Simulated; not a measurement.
## (CdS)3(MgS)1 [0001] superlattice, started as wurtzite: phonon inputs changed

Aim: a phonon run on (CdS)3(MgS)1 [0001] superlattice, started as wurtzite at the usual settings, then tests of other inputs against it.

Main program and level: unnamed code; DFT PBEsol, scalar-relativistic, plane waves, PAW.

The structure was built from a prototype and need not be the compound's stable phase.

## Step 1: The structure

It takes space group P3m1 (No. 156, trigonal). The conventional cell has a = 4.100 Å, b = 4.100 Å, c = 13.281 Å, α = 90.00°, β = 90.00°, γ = 120.00°. Nearest to Cd lie 4 S at 2.51 to 2.53 Å. Cd has 4 S at 2.52 Å nearest. Mg has 4 S at 2.45 to 2.47 Å nearest. Nearest to S lie 4 Cd at 2.51 to 2.53 Å. Nearest to S lie 4 Cd at 2.52 to 2.53 Å. Farther neighbours and most contacts between anions are not listed.

## Step 2: Linear response at the zone centre

The cell comes from relaxations at this level that are not shown. The zone centre is the only wavevector solved here; it holds the modes that light can see, as far as symmetry allows. The response to a homogeneous field gives the Born charges and the dielectric tensor, and its change with displacement the Raman tensors.

The input, input.yaml:

```yaml
crystal:
  lattice:
    - [4.1004687817, 0.0, 0.0]
    - [-2.0502343909, 3.5511101324, 0.0]
    - [0.0, 0.0, 13.2805020179]
  atoms:
    - { symbol: Cd, position: [0.3333333333, 0.6666666667, -0.0039686081] }
    - { symbol: Cd, position: [0.6666666667, 0.3333333333, 0.249737475] }
    - { symbol: Cd, position: [0.3333333333, 0.6666666667, 0.504157835] }
    - { symbol: Mg, position: [0.6666666667, 0.3333333333, 0.7475237212] }
    - { symbol: S, position: [0.3333333333, 0.6666666667, 0.1861769387] }
    - { symbol: S, position: [0.6666666667, 0.3333333333, 0.4399794386] }
    - { symbol: S, position: [0.3333333333, 0.6666666667, 0.6942793447] }
    - { symbol: S, position: [0.6666666667, 0.3333333333, 0.932113855] }
kpoints:
  mp_grid: { grid: [6, 6, 2] }
hamiltonian:
  xc: pbesol
scf:
  occupations: { method: fixed }
output:
  eigenvalues: true
phonons:
  method: dfpt
  dielectric: true
  rigid_motions: translations
  raman: true
```

Command:

```sh
dft run input.yaml --threads 8 --pin off --max-ram 14336MiB --backend cpu --events-out ev --progress --plain --runs-dir out
```

Numbers of over 12 decimals in the logs are rounded to 6 here.

Log:

```text
Engine: dft, x86_64-unknown-linux-gnu
Pseudopotentials: kind: paw
Pseudopotential: Cd, paw, valence charge 20, recommended cutoff 420 eV (normal), Cd.paw
Pseudopotential: Mg, paw, valence charge 10, recommended cutoff 420 eV (normal), Mg.paw
Pseudopotential: S, paw, valence charge 6, recommended cutoff 420 eV (normal), S.paw
Functional definition: PBEsol
  exchange = pbesol_x
  correlation = pbesol_c
Crystal: 8 atoms, lattice volume = 193.380 Å³
Basis set: ecut = 420 eV, 3765 PW (Γ), exchange–correlation on 60×60×180 points (8 copies of the dense FFT grid, shifted against one another)
Bands: 57, of which v1, the nominal top of the filled ones, is band 47 counted from 1 (46 counted from 0)
Symmetry: 6 space group operations
k-points: 26 of 72 (irreducible under 2 space group operations, time reversal used)
Non-local potential: Cd, projectors of the file, l = 0: 3, l = 1: 2, l = 2: 2, l = 3: 1
Non-local potential: Mg, projectors of the file, l = 0: 3, l = 1: 2, l = 2: 1
Non-local potential: S, projectors of the file, l = 0: 2, l = 1: 2, l = 2: 2
PAW form: soft (Blöchl's): semilocal exchange-correlation on the pseudo side does not see the compensation charge
PAW frozen core: Cd, regenerated for the run's functional, and the local potential with it (the file was generated under x = pbe(κ = 0.804, μ = 0.219515), c = pbe(β = 0.066725))
PAW frozen core: Mg, regenerated for the run's functional, and the local potential with it (the file was generated under x = pbe(κ = 0.804, μ = 0.219515), c = pbe(β = 0.066725))
PAW frozen core: S, regenerated for the run's functional, and the local potential with it (the file was generated under x = pbe(κ = 0.804, μ = 0.219515), c = pbe(β = 0.066725))
PAW one-centre angular grid: Cd, 590 points (default); XC on 64 Gauss nodes
PAW one-centre angular grid: Mg, 110 points (default); XC on 64 Gauss nodes
PAW one-centre angular grid: S, 110 points (default); XC on 64 Gauss nodes
Initial density: superposition of atomic densities (neutral atoms: chi_scale 0, normalization atom), corrected by the library's trained network
Initial wavefunctions: pseudopotential atomic-orbital guess
Functional: x = pbesol(κ = 0.804, μ = 0.123457), c = pbesol(β = 0.046)
SCF iter   1: F=—  HF=-30010.455750 eV  |F-HF|=—  |Δ(HF+E_count)|=         —  Δρ=4.89e-3  dr2=7.41e-2  ethr=1.77e-3  ⟨swp⟩=4.9  Hψ=4511  notcnv=0  defer=199
preconditioner: auto → Resta (q_TF=auto, 2.419 Å⁻¹)  ε∞=4.6  [insulator: Δε(μ)=1.331 eV  Ē_g=11.092 eV  n_scr=52 (ndim 8)  ℏωp=21.0 eV  f_vac=0.103  ε∞_Penn≈4.6]
SCF iter   2: F=—  HF=-30010.438977 eV  |F-HF|=—  |Δ(HF+E_count)|=   1.68e-2  Δρ=1.86e-3  dr2=1.26e-2  ethr=7.88e-5  ⟨swp⟩=2.8  Hψ=2475  notcnv=0  defer=208
SCF iter   3: F=—  HF=-30010.435938 eV  |F-HF|=—  |Δ(HF+E_count)|=   3.04e-3  Δρ=4.83e-4  dr2=7.05e-4  ethr=1.34e-5  ⟨swp⟩=2.0  Hψ=2147  notcnv=0  defer=208
SCF iter   4: F=—  HF=-30010.436020 eV  |F-HF|=—  |Δ(HF+E_count)|=   8.27e-5  Δρ=2.01e-4  dr2=1.25e-4  ethr=7.50e-7  ⟨swp⟩=3.0  Hψ=2320  notcnv=0  defer=206
SCF iter   5: F=—  HF=-30010.436067 eV  |F-HF|=—  |Δ(HF+E_count)|=   4.65e-5  Δρ=5.78e-5  dr2=8.56e-6  ethr=1.33e-7  ⟨swp⟩=2.0  Hψ=2112  notcnv=0  defer=148
SCF iter   6: F=—  HF=-30010.436134 eV  |F-HF|=—  |Δ(HF+E_count)|=   6.69e-5  Δρ=2.10e-5  dr2=1.08e-6  ethr=9.11e-9  ⟨swp⟩=2.0  Hψ=2377  notcnv=0  defer=111
SCF iter   7: F=—  HF=-30010.436135 eV  |F-HF|=—  |Δ(HF+E_count)|=   1.01e-6  Δρ=5.82e-6  dr2=1.01e-7  ethr=1.15e-9  ⟨swp⟩=2.0  Hψ=2343  notcnv=0  defer=114
SCF iter   8: F=—  HF=-30010.436135 eV  |F-HF|=—  |Δ(HF+E_count)|=   1.51e-7  Δρ=1.83e-6  dr2=7.79e-9  ethr=1.08e-10  ⟨swp⟩=2.0  Hψ=2181  notcnv=0  defer=114
SCF iter   9: F=—  HF=-30010.436135 eV  |F-HF|=—  |Δ(HF+E_count)|=   8.58e-9  Δρ=8.14e-7  dr2=1.15e-9  ethr=8.28e-12  ⟨swp⟩=2.0  Hψ=2499  notcnv=0  defer=114
SCF iter  10: F=—  HF=-30010.436135 eV  |F-HF|=—  |Δ(HF+E_count)|=  9.46e-11  Δρ=2.73e-7  dr2=1.31e-10  ethr=1.22e-12  ⟨swp⟩=2.0  Hψ=2603  notcnv=0  defer=114
SCF iter  11: F=-30010.436135 eV  HF=-30010.436135 eV  |F-HF|=3.64e-12  |Δ(HF+E_count)|=  5.82e-11  Δρ=7.44e-8  dr2=1.43e-11  ethr=1.00e-12  ⟨swp⟩=14.2  Hψ=8719  notcnv=0
SCF 1 converged in 11 iterations: F = -30010.436135 eV  dr2 = 1.43e-11
  greatest PAW one-centre occupation: 1.000 electrons in one spin orbital (limit 2), on the Cd atom at site 2 (counted from 0), in its partial waves of l = 0
DFPT response loops at Γ: preconditioner auto → Resta (q_TF=auto, 2.419 Å⁻¹)  ε∞=6.5 (no band partly filled); β = 1.00, the filter's whole step (`scf.mixing.beta` (0.50) is not read by the response loops at its default; to damp them type it under 1.00, their step now; it binds the ground state too); Broyden in place of MSR1
── the response to a field inside a basis, on 10×10×4 k-points: an SCF that follows is theirs, and a resumed run solves both again ──
Bands: 48, of which v1, the nominal top of the filled ones, is band 47 counted from 1 (46 counted from 0)
k-points: 110
Initial density: handed on by an earlier stage of this run
Initial wavefunctions: pseudopotential atomic-orbital guess (no wavefunctions were taken with the density)
Eigensolver: Dense (110 Hₖ)
SCF iter   1: F=—  HF=-30010.156960 eV  |F-HF|=—  |Δ(HF+E_count)|=         —  Δρ=5.46e-4  dr2=1.91e-4  ethr=1.00e-1
preconditioner: auto → Resta (q_TF=auto, 2.419 Å⁻¹)  ε∞=6.1  [insulator: Δε(μ)=1.484 eV  Ē_g=9.271 eV  n_scr=52 (ndim 8)  ℏωp=21.0 eV  f_vac=0.092  ε∞_Penn≈6.1]
SCF iter   2: F=—  HF=-30010.157001 eV  |F-HF|=—  |Δ(HF+E_count)|=   4.07e-5  Δρ=2.77e-4  dr2=5.14e-5  ethr=2.03e-7
SCF iter   3: F=—  HF=-30010.157028 eV  |F-HF|=—  |Δ(HF+E_count)|=   2.65e-5  Δρ=6.29e-5  dr2=6.07e-6  ethr=5.47e-8
SCF iter   4: F=—  HF=-30010.157028 eV  |F-HF|=—  |Δ(HF+E_count)|=   8.25e-7  Δρ=1.31e-5  dr2=5.28e-7  ethr=6.45e-9
SCF iter   5: F=—  HF=-30010.157029 eV  |F-HF|=—  |Δ(HF+E_count)|=   3.94e-7  Δρ=4.51e-6  dr2=6.42e-8  ethr=5.61e-10
SCF iter   6: F=—  HF=-30010.157029 eV  |F-HF|=—  |Δ(HF+E_count)|=   8.46e-8  Δρ=1.02e-6  dr2=3.04e-9  ethr=6.83e-11
SCF iter   7: F=—  HF=-30010.157029 eV  |F-HF|=—  |Δ(HF+E_count)|=   5.58e-9  Δρ=2.84e-7  dr2=2.17e-10  ethr=3.24e-12
SCF iter   8: F=-30010.157029 eV  HF=-30010.157029 eV  |F-HF|=7.28e-12  |Δ(HF+E_count)|=  3.02e-10  Δρ=1.11e-7  dr2=2.82e-11  ethr=1.00e-12
SCF 1 converged in 8 iterations: F = -30010.157029 eV  dr2 = 2.82e-11
  greatest PAW one-centre occupation: 1.000 electrons in one spin orbital (limit 2), on the Cd atom at site 1 (counted from 0), in its partial waves of l = 0
[...]
k-point 2: bands = [... 43 lower, 5.3214, 5.5455, 5.8068, 5.9278, 8.6570, 9.7786, 9.8524, 10.4834, ... 6 higher]
  k-point 25: bands = [... 43 lower, 4.6234, 4.7487, 5.0001, 5.1237, 9.9161, 10.2623, 10.8117, 11.0968, ... 6 higher]
--- Phonons (Γ-DFPT): 16 representative perturbations + reference, on 26 of 72 k-points (Σ response iterations 56) ---
  k mesh reduced under 2 symmetry operations, with k and −k counted as one. Each operation leaves every solved perturbation unchanged. A smaller set is not considered because the run solves the response to a homogeneous field
  ASR residual: 8.136e-5 → 0.000e0 eV/Å²; symmetrization residual: 1.496e-5 eV/Å²
  ASR residual per site (eV/Å²): 2.49e-5 1.77e-5 8.52e-6 6.45e-5 6.28e-5 6.52e-5 8.14e-5 3.75e-5
  Γ frequencies (cm⁻¹): 0.00 0.00 0.00 34.85 34.85 38.07 38.07 60.49 60.49 95.63 114.26 176.86 240.77 240.77 244.16 244.16 248.46 250.13 250.13 289.20 295.38 320.93 320.93 354.61
  ε∞ (high-frequency dielectric tensor):
        5.617333    -0.000000     0.000000
       -0.000000     5.617333     0.000000
        0.000000     0.000000     5.602821
  ε⁰ (static dielectric tensor: ions relaxed, cell fixed):
        8.587654    -0.000000     0.000000
       -0.000000     8.587654    -0.000000
        0.000000    -0.000000     9.034484
  ε⁰ − ε∞ (ionic part):
        2.970321    -0.000000     0.000000
       -0.000000     2.970321    -0.000000
        0.000000    -0.000000     3.431662
  softest optical mode at Γ: 34.85 cm⁻¹; the repairs (sum rule, projections) moved no ω² at Γ by more than (2.18 cm⁻¹)²
  Born effective charges Z* (e; rows j = field, columns β = displacement):
    site 0:
         2.08504   -0.00000    0.00000
        -0.00000    2.08504    0.00000
         0.00000    0.00000    2.16782
    site 1:
         2.09186   -0.00000    0.00000
        -0.00000    2.09186    0.00000
         0.00000    0.00000    1.98484
    site 2:
         2.10713   -0.00000    0.00000
        -0.00000    2.10713    0.00000
         0.00000    0.00000    1.97637
    site 3:
         1.85812   -0.00000    0.00000
        -0.00000    1.85812    0.00000
         0.00000    0.00000    2.32629
    site 4:
        -2.07924    0.00000   -0.00000
         0.00000   -2.07924   -0.00000
        -0.00000   -0.00000   -1.98492
    site 5:
        -2.07602    0.00000   -0.00000
         0.00000   -2.07602   -0.00000
        -0.00000   -0.00000   -2.02463
    site 6:
        -1.87341    0.00000   -0.00000
         0.00000   -1.87341    0.00000
        -0.00000    0.00000   -2.24188
    site 7:
        -2.11348    0.00000   -0.00000
         0.00000   -2.11348   -0.00000
        -0.00000   -0.00000   -2.20389
  Z* charge neutrality: 2.735e-2 e pre-enforcement
  solved inside a basis spanned on kpoints, on 10×10×4 k-points transformed towards the longest dipole: ε∞ is read to err by 2.2e-2, Z* by 3.3e-2 e (field_mesh: kpoints solves on kpoints); Z* is corrected for what the basis lacks
  Raman tensors (in the event stream and the table raman_tensors.tsv): an entry may err by 1.1e0 Å², one of the second-order susceptibility by 2.6e0 pm/V (basis, points and sum rule); their sum over the sites missed zero by 8.776e-3 Å² ahead of its enforcement
  optical modes at Γ without the LO–TO term, one row a degenerate level:
      ω (cm⁻¹)  modes    IR ((D/Å)²/amu)  static Raman (Å⁴/amu)  depolarisation
         34.85      2             0.0000                 0.9161           0.750
         38.07      2             0.0003                 0.4384           0.750
         60.49      2             0.0328                 6.3354           0.750
         95.63      1             0.0196                 5.1689           0.122
        114.26      1             0.0101                 0.0089           0.250
        176.86      1             1.1177                 1.2511           0.603
        240.77      2            23.8480                 3.4850           0.750
        244.16      2             0.0561                 8.6111           0.750
        248.46      1            14.2712                 2.7786           0.251
        250.13      2             0.2104                16.7598           0.750
        289.20      1             0.0114                29.7751           0.384
        295.38      1             0.0000                 1.2063           0.086
        320.93      2            11.7148                 4.5832           0.750
        354.61      1             5.1785                12.9926           0.023
  optical modes at Γ + LO–TO along q̂ = [1.0000, 0.0000, 0.0000]:
      ω (cm⁻¹)  modes    IR ((D/Å)²/amu)  static Raman (Å⁴/amu)  depolarisation
         34.85      1             0.0000                 0.4581           0.750
         34.85      1             0.0000                 0.4591           0.750
         38.07      1             0.0002                 0.2192           0.750
         38.08      1             0.0001                 0.2230           0.750
         60.49      1             0.0164                 3.1677           0.750
         60.66      1             0.0068                 3.0006           0.750
         95.63      1             0.0196                 5.1689           0.122
        114.26      1             0.0101                 0.0089           0.250
        176.86      1             1.1177                 1.2511           0.603
        240.77      1            11.9240                 1.7425           0.750
        244.16      1             0.0002                 4.1735           0.750
        244.16      1             0.0280                 4.3055           0.750
        248.46      1            14.2712                 2.7786           0.251
        250.03      1             0.0068                 8.2323           0.750
        250.13      1             0.1052                 8.3799           0.750
        273.58      1             5.1780                 0.0181           0.750
        289.20      1             0.0114                29.7751           0.384
        295.38      1             0.0000                 1.2063           0.086
        320.93      1             5.8574                 2.2916           0.750
        348.38      1            12.7393                 2.6479           0.750
        354.61      1             5.1785                12.9926           0.023
  optical modes at Γ + LO–TO along q̂ = [0.0000, 1.0000, 0.0000]:
      ω (cm⁻¹)  modes    IR ((D/Å)²/amu)  static Raman (Å⁴/amu)  depolarisation
         34.85      1             0.0000                 0.4581           0.750
         34.85      1             0.0000                 0.4591           0.750
         38.07      1             0.0002                 0.2192           0.750
         38.08      1             0.0001                 0.2230           0.750
         60.49      1             0.0164                 3.1677           0.750
[...]
optical modes at Γ + LO–TO along q̂ = [0.0000, 0.0000, 1.0000]:
      ω (cm⁻¹)  modes    IR ((D/Å)²/amu)  static Raman (Å⁴/amu)  depolarisation
[...]
60.49      2             0.0328                 6.3354           0.750
         95.75      1             0.0066                 5.2791           0.140
        114.31      1             0.0032                 0.0034           0.001
        179.85      1             0.2581                 0.2525           0.591
        240.77      2            23.8480                 3.4850           0.750
        244.16      2             0.0561                 8.6111           0.750
        250.13      2             0.2104                16.7598           0.750
        288.81      1             1.0244                30.1304           0.408
        291.93      1             7.6049                 1.1789           0.044
        295.38      1             0.0001                 1.2053           0.086
        320.93      2            11.7148                 4.5832           0.750
        376.76      1            11.7113                16.5661           0.051
[key lines of the parts left out:]
SCF converged after 11 iterations
Free energy (F): -30010.436135 eV
Fermi energy:    6.130744 eV
```

Run time: 17 min. Hardware: 8 threads of Intel Xeon Platinum 8259CL at 2.50GHz (Skylake/Cascade Lake), shared host; peak memory 4.1 GiB; 1.8 h of CPU time.

Numbers from this step:

| Property | Result |
| --- | --- |
| gap on the k-mesh | 1.428 eV |
| volume per atom | 24.17 Å³ |
| sum-rule residual before enforcement | 8.14e-5 eV/Å² |
| miss of the charge sum rule | 0.02735 e |
| estimated error of the dielectric tensor | 0.02192 |
| estimated error of the Born charges | 0.03345 e |
| point group | 3m |
| highest optical mode at the zone centre (no LO-TO term) | 354.6 cm⁻¹ |
| lowest optical zone-centre mode | 34.85 cm⁻¹ |
| mean high-frequency dielectric constant | 5.612 |
| largest Born charge (third of the trace) | -2.144 e |
| mean static dielectric constant | 8.737 |
| top of the zone-centre spectrum with the field | 376.8 cm⁻¹ |

Without the LO-TO term. Patterns of degenerate modes are one choice out of their space. The modes at Γ (shares of kinetic energy by element, %):

| mode | frequency (cm⁻¹) | symmetry | Cd % | Mg % | S % |
| --- | --- | --- | --- | --- | --- |
| 1 | 0.0 | acoustic | 69 | 5 | 26 |
| 2 | 0.0 | acoustic | 69 | 5 | 26 |
| 3 | 0.0 | acoustic | 69 | 5 | 26 |
| 4 | 34.9 | E | 81 | 0 | 19 |
| 5 | 34.9 | E | 81 | 0 | 19 |
| 6 | 38.1 | E | 78 | 2 | 20 |
| 7 | 38.1 | E | 78 | 2 | 20 |
| 8 | 60.5 | E | 15 | 37 | 49 |
| 9 | 60.5 | E | 15 | 37 | 49 |
| 10 | 95.6 | A1 | 86 | 0 | 14 |
| 11 | 114.3 | A1 | 81 | 5 | 14 |
| 12 | 176.9 | A1 | 32 | 28 | 40 |
| 13 | 240.8 | E | 21 | 0 | 79 |
| 14 | 240.8 | E | 21 | 0 | 79 |
| 15 | 244.2 | E | 19 | 0 | 81 |
| 16 | 244.2 | E | 19 | 0 | 81 |
| 17 | 248.5 | A1 | 14 | 10 | 76 |
| 18 | 250.1 | E | 18 | 0 | 82 |
| 19 | 250.1 | E | 18 | 0 | 82 |
| 20 | 289.2 | A1 | 11 | 0 | 89 |
| 21 | 295.4 | A1 | 6 | 0 | 94 |
| 22 | 320.9 | E | 0 | 56 | 44 |
| 23 | 320.9 | E | 0 | 56 | 44 |
| 24 | 354.6 | A1 | 1 | 52 | 47 |

Displacements in mode 5 (34.9 cm⁻¹), the largest set to 1:
```
Cd1 -0.83 -0.61  0.00
Cd2 -0.16 -0.12  0.00
Cd3  1.00  0.73  0.00
Mg4 -0.03 -0.02  0.00
S5  -0.15 -0.11  0.00
S6   0.91  0.66  0.00
S7   0.01  0.01  0.00
S8  -0.76 -0.56  0.00
```

Displacements in mode 20 (289.2 cm⁻¹), the largest set to 1:
```
Cd1  0.00  0.00  0.13
Cd2  0.00  0.00  0.07
Cd3  0.00  0.00 -0.18
Mg4  0.00  0.00  0.04
S5   0.00  0.00 -0.40
S6   0.00  0.00 -0.14
S7   0.00  0.00  1.00
S8   0.00  0.00 -0.54
```

Before it was imposed, the acoustic sum rule was missed by 8.1e-5 eV/Å² and the charge sum rule by 0.027 e. Small misses are needed for a sound result but don't prove that mesh and cutoff are converged. The lowest optical mode is real, 34.9 cm⁻¹.

The log warns of the k mesh: “the force constants stand on the 6×6×2 k-mesh, whose period is 10.04 times the interband length at k = (0.0000, 0.0000, 0.0000), direct gap 1.428 eV, under 14: take them and everything formed from them as unconverged”.

## Step 3: Test: a supercell key

The change under test: a supercell key. Against the base run the input also has no field response, no Raman tensors and a cap on SCF iterations.

Edit input.yaml of step 2 so:

```diff
@@ -20,2 +20,3 @@
   occupations: { method: fixed }
+  max_iter: 60
 output:
@@ -24,4 +25,2 @@
   method: dfpt
-  dielectric: true
-  rigid_motions: translations
-  raman: true
+  supercell: [2, 2, 2]
```

Log:

```text
Error: invalid value for `phonons.supercell`: set with method: dfpt — a finite-displacement knob: the key is read under method: fd alone, which displaces atoms in that supercell; dfpt displaces nothing. How far the force constants reach is set under fd by supercell's repeats or qmesh's divisions, and under dfpt by the divisions of qmesh, the mesh of wave vectors that it solves, the costly one; without qmesh dfpt forms no density of states and no thermodynamic sums. Remove supercell
```

It took 0.03 s on 8 threads; peak memory 0.041 GiB.

The program refused the input before any cycle.

The program's message: “Error: invalid value for `phonons.supercell`: set with method: dfpt — a finite-displacement knob: the key is read under method: fd alone, which displaces atoms in that supercell; dfpt displaces nothin …”

The fault put into the input: a supercell asked of linear response.

[end of part 1 of 2]

[Logs are printed without paths, hosts, clocks, repeated set-up lines and the standing remarks that a program may print on its own settings, such as how far it seeks lower states.]

[Hosts, paths, dates, database ids (printed as entryN), source tags and the programs' standing remarks are cut or masked in the printed files.]
